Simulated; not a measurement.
# Simulated STM of Mo(331), part 2 of 3

Wanted: filled- and empty-state images of Mo(331).

Plane-wave DFT, PBE-D3(BJ), built-in PAW (the session's first sound run).

So far. Step 2 (Relaxing the slab): The work function of the upper face is 4.25 eV.

## (3) Band densities for the images

This step: plane-wave DFT, PBE-D3(BJ), built-in PAW; Tersoff-Hamann images.

In the Tersoff-Hamann model the current follows the density of the states between the Fermi level and the bias, at the tip's place. That density is a faint tail, so the mesh is dense, empty bands are added and converged tightly, and narrow windows give the spectrum.

File input.yaml:

```yaml
crystal:
  lattice:
    - [4.45477272, 0.0, 0.0]
    - [-2.22738636, 9.70895205, 0.0]
    - [0.0, 0.0, 25.6719147403]
  atoms:
    - { symbol: Mo, position: [0.263157895, 0.52631579, 0.3311011308] }
    - { symbol: Mo, position: [0.684210525, 0.36842105, 0.3451760366] }
    - { symbol: Mo, position: [0.10526316, 0.21052632, 0.3592509423] }
    - { symbol: Mo, position: [0.52631579, 0.05263158, 0.3733258481] }
    - { symbol: Mo, position: [0.94736842, 0.89473684, 0.3874007539] }
    - { symbol: Mo, position: [0.368421055, 0.73684211, 0.4014756596] }
    - { symbol: Mo, position: [0.789473685, 0.57894737, 0.4155505654] }
    - { symbol: Mo, position: [0.210526315, 0.42105263, 0.4296254712] }
    - { symbol: Mo, position: [0.632398726, 0.2647950485, 0.4398298547] }
    - { symbol: Mo, position: [0.0529486644, 0.1060332709, 0.4535924173] }
    - { symbol: Mo, position: [0.4749473991, 0.9498553289, 0.4683221451] }
    - { symbol: Mo, position: [0.8950677594, 0.7902687809, 0.4831771277] }
    - { symbol: Mo, position: [0.3156125324, 0.6312772457, 0.4987842152] }
    - { symbol: Mo, position: [0.736614447, 0.4734151164, 0.5131343534] }
    - { symbol: Mo, position: [0.1572557918, 0.3149523168, 0.5261009955] }
    - { symbol: Mo, position: [0.5788199567, 0.1581446862, 0.5389631566] }
    - { symbol: Mo, position: [-0.0008385732, -0.000994592, 0.5529570549] }
    - { symbol: Mo, position: [0.4206353549, 0.8417059942, 0.5672041196] }
    - { symbol: Mo, position: [0.8403408792, 0.6806343736, 0.5837380885] }
    - { symbol: Mo, position: [0.2632599799, 0.5267203422, 0.5960379918] }
    - { symbol: Mo, position: [0.684526937, 0.3693816007, 0.6076271949] }
    - { symbol: Mo, position: [0.1055926259, 0.2115536486, 0.6199079641] }
    - { symbol: Mo, position: [0.5290580757, 0.0586169972, 0.6326437672] }
    - { symbol: Mo, position: [0.9490766397, 0.8987953406, 0.6448426108] }
    - { symbol: Mo, position: [0.3747397856, 0.7494167309, 0.6565672438] }
kpoints:
  mp_grid: { grid: [14, 6, 1] }
hamiltonian:
  xc: pbe
  dispersion: d3bj
scf:
  occupations: { method: fermi_dirac, width: 0.05 }
  convergence: { dr2_threshold: 1.0e-09 }
  n_extra_bands: 46
efield:
  axis: 3
  dipole_correction: true
  ramp_position: 0.97
  ramp_width: 0.06
output:
  band_densities:
    - { e_range: [-0.05, 0] }
    - { e_range: [-0.4, 0] }
    - { e_range: [-1.2, 0] }
    - { e_range: [0, 0.05] }
    - { e_range: [0, 0.4] }
    - { e_range: [0, 1.2] }
    - { e_range: [-2.0, -1.8] }
    - { e_range: [-1.8, -1.6] }
    - { e_range: [-1.6, -1.4] }
    - { e_range: [-1.4, -1.2] }
    - { e_range: [-1.2, -1.0] }
    - { e_range: [-1.0, -0.8] }
    - { e_range: [-0.8, -0.6] }
    - { e_range: [-0.6, -0.4] }
    - { e_range: [-0.4, -0.2] }
    - { e_range: [-0.2, 0.0] }
    - { e_range: [0.0, 0.2] }
    - { e_range: [0.2, 0.4] }
    - { e_range: [0.4, 0.6] }
    - { e_range: [0.6, 0.8] }
    - { e_range: [0.8, 1.0] }
    - { e_range: [1.0, 1.2] }
    - { e_range: [1.2, 1.4] }
    - { e_range: [1.4, 1.6] }
    - { e_range: [1.6, 1.8] }
    - { e_range: [1.8, 2.0] }
  band_residual_tolerance: 0.0001
  dos: { projected: true, e_range: [-5, 4] }
  write_potential: true
  write_density: true
  volumetric_format: npy
```

The run is started by

```
$ dft run input.yaml --threads 4 --pin off --max-ram 12288MiB --backend cpu --events-out ev --progress --plain --runs-dir out
```

Numbers of over 12 decimals in the logs are rounded to 6 here.

The program printed:

```text
[...]
Crystal: 25 atoms, lattice volume = 1110.340 Å³
Basis set: ecut = 420 eV, 21791 PW (Γ)
Bands: 221, of which v1, the nominal top of the filled ones, is band 175 counted from 1 (174 counted from 0)
Symmetry: 1 space group operations
[...]
k-points: 44 of 84 (time reversal used)
[...]
SCF iter   1: F=—  HF=-123897.095629 eV  |F-HF|=—  |Δ(HF+E_count)|=         —  Δρ=4.30e-3  dr2=4.27e-1  ethr=1.77e-3  p=-0.013 e·Å  D=-2.07e-3 V/Å  ΔV_dip=0.05 eV  dr2_dipole=5.01e-4  V_vac-E_F(+/−)=4.24/4.18 eV  ⟨swp⟩=9.8  Hψ=47059  notcnv=0  defer=109
[...]
SCF iter  11: F=-123897.085853 eV  HF=-123897.085853 eV  |F-HF|=2.33e-10  |Δ(HF+E_count)|=   2.24e-9  Δρ=1.34e-7  dr2=3.27e-10  ethr=1.00e-12  p=-0.029 e·Å  D=-4.78e-3 V/Å  ΔV_dip=0.12 eV  dr2_dipole=2.59e-13  V_vac-E_F(+/−)=4.25/4.12 eV  ⟨swp⟩=19.1  Hψ=36943  notcnv=0
[...]
SCF 1 converged in 11 iterations: F = -123897.085853 eV  dr2 = 3.27e-10
[...]
NSCF: frozen V_eff on 44 k-points
efield: sawtooth ramp at fractional position 0.9700 (kept from the solve that this one continues, or follows in the run), width 0.0600; the density the first Hamiltonian is built on has a dipole p = -0.029 e·Å; the dipole correction subtracts the counter field D = -4.78e-3 V/Å, which shifts the + side's vacuum level by +0.12 eV against the − side's; the planar-averaged density in the ramp window peaks in size at 2.0e-6 e/Å³
WARN: The input density's exchange-correlation potential varies sharply where the density is thin. Do not read a vacuum level from v_tot or v_xc, or from such a field of the output density. On a cell that repeats whose density bears no net charge and no dipole along the vacuum's axis use v_es (v_loc + v_h of the components); under efield.dipole_correction with no amplitude use v_es + v_field, which holds any external [...]
SCF converged after 11 iterations
Free energy (F): -123897.085853 eV
[...]
Internal energy: -123896.891997 eV  (E = F + TS)
E sigma→0 (E₀):  -123896.988925 eV
Entropy (-TS):   -0.193856 eV (-7.754 meV/atom)
Fermi energy:    4.772414 eV
Dipole field:    D = -0.004785 V/Å  (p = -0.029362 e·Å, saw-weighted, corrected)
Work function:   Φ+ = 4.2470 eV   Φ− = 4.1241 eV
[...]
--- Band table (eV; the first three rows and the last of 44) ---
  k-point 0: bands = [... 171 lower, 4.5051, 4.5397, 4.6390, 4.6767, 4.6994, 4.9908, 5.0431, 5.0737, ... 42 higher]
  k-point 1: bands = [... 171 lower, 4.3891, 4.5745, 4.6041, 4.7616, 4.7986, 4.9685, 5.0165, 5.0637, ... 42 higher]
  k-point 2: bands = [... 171 lower, 4.3208, 4.3767, 4.5807, 4.6323, 4.7750, 4.8555, 5.0907, 5.2035, ... 42 higher]
  k-point 43: bands = [... 171 lower, 4.3827, 4.4042, 4.5363, 4.7296, 4.7376, 4.9647, 5.0418, 5.0888, ... 42 higher]
--- Band densities, each state counted as filled ---
  window                                       electrons  max residual (eV)  cut levels
  e_range: [-0.05, 0]                           1.380952             3.8e-6           0
  e_range: [-0.4, 0]                            8.619048             3.8e-6           0
  e_range: [-1.2, 0]                           26.500000             3.8e-6           0
  e_range: [0, 0.05]                            1.166667             5.5e-6           0
  e_range: [0, 0.4]                            10.261905             2.3e-5           0
  e_range: [0, 1.2]                            36.904762             3.4e-5           0
  e_range: [-2, -1.8]                           6.285714             1.3e-6           0
  e_range: [-1.8, -1.6]                         8.571429             1.5e-6           0
  e_range: [-1.6, -1.4]                         7.095238             1.3e-6           0
  e_range: [-1.4, -1.2]                         5.309524             1.4e-6           0
  e_range: [-1.2, -1]                           5.523810             1.5e-6           0
  e_range: [-1, -0.8]                           4.357143             1.5e-6           0
  e_range: [-0.8, -0.6]                         3.785714             1.4e-6           0
  e_range: [-0.6, -0.4]                         4.214286             1.5e-6           0
  e_range: [-0.4, -0.2]                         3.857143             1.5e-6           0
  e_range: [-0.2, 0]                            4.761905             3.8e-6           0
  e_range: [0, 0.2]                             4.880952             2.2e-5           0
  e_range: [0.2, 0.4]                           5.380952             2.3e-5           0
  e_range: [0.4, 0.6]                           5.214286             3.4e-5           0
  e_range: [0.6, 0.8]                           6.452381             3.2e-5           0
  e_range: [0.8, 1]                             7.309524             3.4e-5           0
  e_range: [1, 1.2]                             7.666667             3.4e-5           0
  e_range: [1.2, 1.4]                           7.000000             3.5e-5           0
  e_range: [1.4, 1.6]                           8.047619             3.2e-5           0
  e_range: [1.6, 1.8]                           9.119048             5.7e-6           0
  e_range: [1.8, 2]                             7.928571             5.4e-6           0
```

Run time: 9.4 min. Hardware: 4 threads of Intel Xeon 6975P-C (Granite Rapids), shared host; peak memory 9.8 GiB; 37 min of CPU time.

In the SCF lines HF is the Harris–Foulkes energy and dr2 the Hartree energy of the density residual, in eV; the loop may stop once dr2 is under the threshold and the program's other checks hold. Hψ counts applications of the Hamiltonian.

Numbers from this step:

- energy at zero smearing: -123896.9889 eV
- work function, upper face: 4.247 eV
- work function, lower face: 4.124 eV
- dipole along the normal: -0.02936 e·Å
- decay constant at -0.05 V: 1.130 Å⁻¹
- decay constant at -0.4 V: 1.106 Å⁻¹
- decay constant at -1.2 V: 1.136 Å⁻¹
- decay constant at +0.05 V: 1.069 Å⁻¹
- decay constant at +0.4 V: 1.068 Å⁻¹
- decay constant at +1.2 V: 1.006 Å⁻¹
- step between the vacuum levels: 0.1228 eV

Tip height over the top atom over a1 and a2. Constant current at the density 8.180e-04 e/Å^3, sample bias +1.2 V.

Ten even steps from '0' (2.08 Å) to '9' (3.51 Å):
```
777777777777777777777777777777
888888888888888888888888888888
888889999999999999999988888888
999999999999999999999999999889
999999999999999999999999998889
899999999999999999999988888888
888889999999999999888888888888
777888888888888888777777767777
666677777777777766666555555556
455555566666555554444333333444
333344444444433332222111111222
111222222222211111000000000011
000000000000000000000000000000
000000000000000000000000000000
000000000000000000000000000000
000000000000000000000000000000
111111111111111111111111111111
222222222222222222222222222222
222222222222222222222222222222
333333333333333333333333333333
333333344444444444444444444433
444444444455555555555554444444
555555555555555555555555555555
666666666666666666666666666666
```
Columns: a1 from 0 to 0.967; rows upwards: a2 from 0 to 0.958.

Tip height over the top atom over a1 and a2. Constant current at the density 1.464e-05 e/Å^3, sample bias +1.2 V.

Ten even steps from '0' (4.24 Å) to '9' (5.38 Å):
```
888888888888888888888888888888
888888888899999999888888888888
999999999999999999999999999999
999999999999999999999999999999
999999999999999999999999999999
999999999999999999999999999999
999999999999999999999988888888
888888888888888888888888888888
777777777777777777777777777777
666666666666666666666555555666
445555555555555444444444444444
333333333333333333322222222333
112222222222211111111111111111
000000000000000000000000000000
000000000000000000000000000000
000000000000000000000000000000
000000000000000000000000000000
111111111111111111111111111111
222222222222222222222222222222
333333333333333333333333333333
444444444444444444444444444444
555555555555555555555555555555
666666666666666666666666666666
777777777777777777777777777777
```
Columns: a1 from 0 to 0.967; rows upwards: a2 from 0 to 0.958.

Tip height over the top atom over a1 and a2. Constant current at the density 2.512e-07 e/Å^3, sample bias -0.05 V.

Ten even steps from '_' (4.48 Å) to '@' (5.29 Å):
```
%%%%%%%%%%%%%%%%%%%%%%@@@@@@@@@@@@@@@@%%%%%%%%%%%%%%%%%%%%%%
%%%%%%%%@@@@@@@@@@@@@@@@@@@@@@@@@@@@@@@@@@@@@@@@@@%%%%%%%%%%
@@@@@@@@@@@@@@@@@@@@@@@@@@@@@@@@@@@@@@@@@@@@@@@@@@@@@@@@@@@@
@@@@@@@@@@@@@@@@@@@@@@@@@@@@@@@@@@@@@@@@@@@@@@@@@@@@@@@@@@@@
@@@@@@@@@@@@@@@@@@@@@@@@@@@@@@@@@@@@@@@@@@@@@@@@@@@@@@@@@@@@
%%%%@@@@@@@@@@@@@@@@@@@@@@@@@@@@@@@@@@@@%%%%%%%%%%%%%%%%%%%%
%%%%%%%%%%%%%%%%%%%%%%%%%%%%%%%%%%%%%%%%%%%%%%%%%%%%%%%%%%%%
############################################################
******************************************++++++++++++******
======++++++++++++++++++====================================
------------------------------------------------------------
::::::......................................::::::::::::::::
....________________________________........................
____________________________________________________________
________________________________________..............______
..__________________________................................
................................::::::::::::::::::::::::....
::::::::::::::::::::::::::::::::::----------------::::::::::
----::::::::::::--------------------==========--------------
----------------====================++++++==================
================++++++++++++++++++++++++++++++++++++++++++==
++++++++++++++******************************************++++
**************######################################********
################%%%%%%%%%%%%%%%%%%%%%%%%%%%%%%%%############
```
Columns: a1 from 0 to 0.967; rows upwards: a2 from 0 to 0.958.

Tip height over the top atom over a1 and a2. Constant current at the density 3.311e-04 e/Å^3, sample bias -1.2 V.

Ten even steps from '_' (2.29 Å) to '@' (3.35 Å):
```
%%%%%%%%%%%%%%%%%%%%%%%%%%%%%%%%%%%%%%%%%%%%%%%%%%%%%%%%%%%%
@@@@@@@@@@@@@@@@@@@@@@@@@@@@@@@@@@@@@@@@@@@@@@@@@@@@@@@@@@@@
@@@@@@@@@@@@@@@@@@@@@@@@@@@@@@@@@@@@@@@@@@@@@@@@@@@@@@@@@@@@
@@@@@@@@@@@@@@@@@@@@@@@@@@@@@@@@@@@@@@@@@@@@@@@@@@@@@@@@@@@@
@@@@@@@@@@@@@@@@@@@@@@@@@@@@@@@@@@@@@@@@@@@@@@@@@@@@@@@@@@@@
@@@@@@@@@@@@@@@@@@@@@@@@@@@@@@@@@@@@@@@@@@@@@@@@@@@@@@@@@@@@
%%%%%%%%%%%%%%%%%%%%%%%%%%%%%%%%%%%%%%%%%%%%%%%%%%%%%%%%%%%%
############################################**************##
++++++++************************++++++++++++++++++++++++++++
--============++++++++============--------------------------
::::::----------------------::::::::::....................::
......::::::::::::::::::::..........____________________....
............................________________________________
..........................__________________________________
......................................________..............
............................................................
::::::::::::::::::::::::::::::::::::::::::::::::::::::::::::
------------------------------------------------------------
============================================================
++++++++++++++++++++++++++++++++++++++++++++++++++++++++++++
++++++++++++++++++++++++++++++++++++++++++++++++++++++++++++
************************************************************
############################################################
%%%%%%%%%%%%%%%%%%%%%%%%%%%%%%%%%%%%%%%%%%%%%%%%%%%%%%%%%%%%
```
Columns: a1 from 0 to 0.967; rows upwards: a2 from 0 to 0.958.

Density over a1 and a2. Constant height 5 Å over the top atom, sample bias +0.05 V.

Ten even steps from '_' (0.12 × 1e-6 e/Å³) to '@' (1.06 × 1e-6 e/Å³):
```
############################%%%%%%%%########################
%%%%%%%%%%%%%%%%%%%%%%%%@@@@@@@@@@@@%%%%%%%%%%%%%%%%%%%%%%%%
%%%%%%%%@@@@@@@@@@@@@@@@@@@@@@@@@@@@@@@@@@@@@@@@@@%%%%%%%%%%
%%@@@@@@@@@@@@@@@@@@@@@@@@@@@@@@@@@@@@@@@@@@@@@@@@@@%%%%%%%%
%%%%%%%%%%@@@@@@@@@@@@@@@@@@@@@@@@@@@@@@@@%%%%%%%%%%%%%%%%%%
######%%%%%%%%%%%%%%%%%%%%%%%%%%%%%%%%%%%%%%################
********##############################**********************
++++++++++++++++************++++++++++++++++++++++++++++++++
==========================================------------------
::::::----------------------------::::::::::::::::::::::::::
........::::::::::::::::::::::..............................
............................................................
____________________________________________________________
____________________________________________________________
____________________________________________________________
____________________________________________________________
____________________________________________________________
____________________________________________________________
__________________........................................__
................................::::::::::::................
::::::::::::::::::::::::::::::::::----::::::::::::::::::::::
--------------------------==================----------------
==================++++++++++++++++++++++++++++++++==========
++++++++**************************************************++
```
Columns: a1 from 0 to 0.967; rows upwards: a2 from 0 to 0.958.

The local density of states 4 A over the top atom by energy, zero at the Fermi level; values in e/(Å³ eV):

```
energy (eV)  mean over the cell  over Mo (atom 25)
      -1.90              6.2e-6             1.1e-5
      -1.70              9.8e-6             2.0e-5
      -1.50              1.1e-5             2.1e-5
      -1.30              1.1e-5             2.3e-5
      -1.10              1.6e-5             2.9e-5
      -0.90              1.5e-5             2.6e-5
      -0.70              2.6e-5             4.3e-5
      -0.50              3.3e-5             4.4e-5
      -0.30              3.6e-5             5.4e-5
      -0.10              5.1e-5             8.6e-5
      -0.03              5.0e-5             9.7e-5
       0.03              8.9e-5             1.8e-4
       0.10              7.5e-5             1.6e-4
       0.30              7.1e-5             1.5e-4
       0.50              7.1e-5             1.6e-4
       0.70              7.5e-5             1.7e-4
       0.90              9.2e-5             2.0e-4
       1.10              1.8e-4             5.1e-4
       1.30              1.2e-4             3.1e-4
       1.50              1.5e-4             4.1e-4
       1.70              1.6e-4             4.7e-4
       1.90              1.2e-4             3.0e-4
```

States from 0 to 0.05 eV. The planar mean of the window's density by height over the top atom:

```csv
height over the top atom (Å),planar mean of the window's density (e/Å³)
1.50,6.1e-4
1.75,4.0e-4
2.00,2.5e-4
2.25,1.6e-4
2.50,9.8e-5
2.75,6.0e-5
3.00,3.6e-5
3.25,2.2e-5
3.50,1.3e-5
3.75,7.6e-6
4.00,4.4e-6
4.25,2.6e-6
4.50,1.5e-6
4.75,8.7e-7
5.00,5.0e-7
5.25,2.9e-7
5.50,1.7e-7
5.75,9.6e-8
6.00,5.5e-8
6.25,3.1e-8
6.50,1.8e-8
6.75,1.0e-8
7.00,5.8e-9
```

(Continued in part 3 of 3.)

[Logs are printed without paths, hosts, clocks, repeated set-up lines and the standing remarks that a program may print on its own settings, such as how far it seeks lower states.]

[Hosts, paths, dates, database ids (printed as entryN), source tags and the programs' standing remarks are cut or masked in the printed files.]
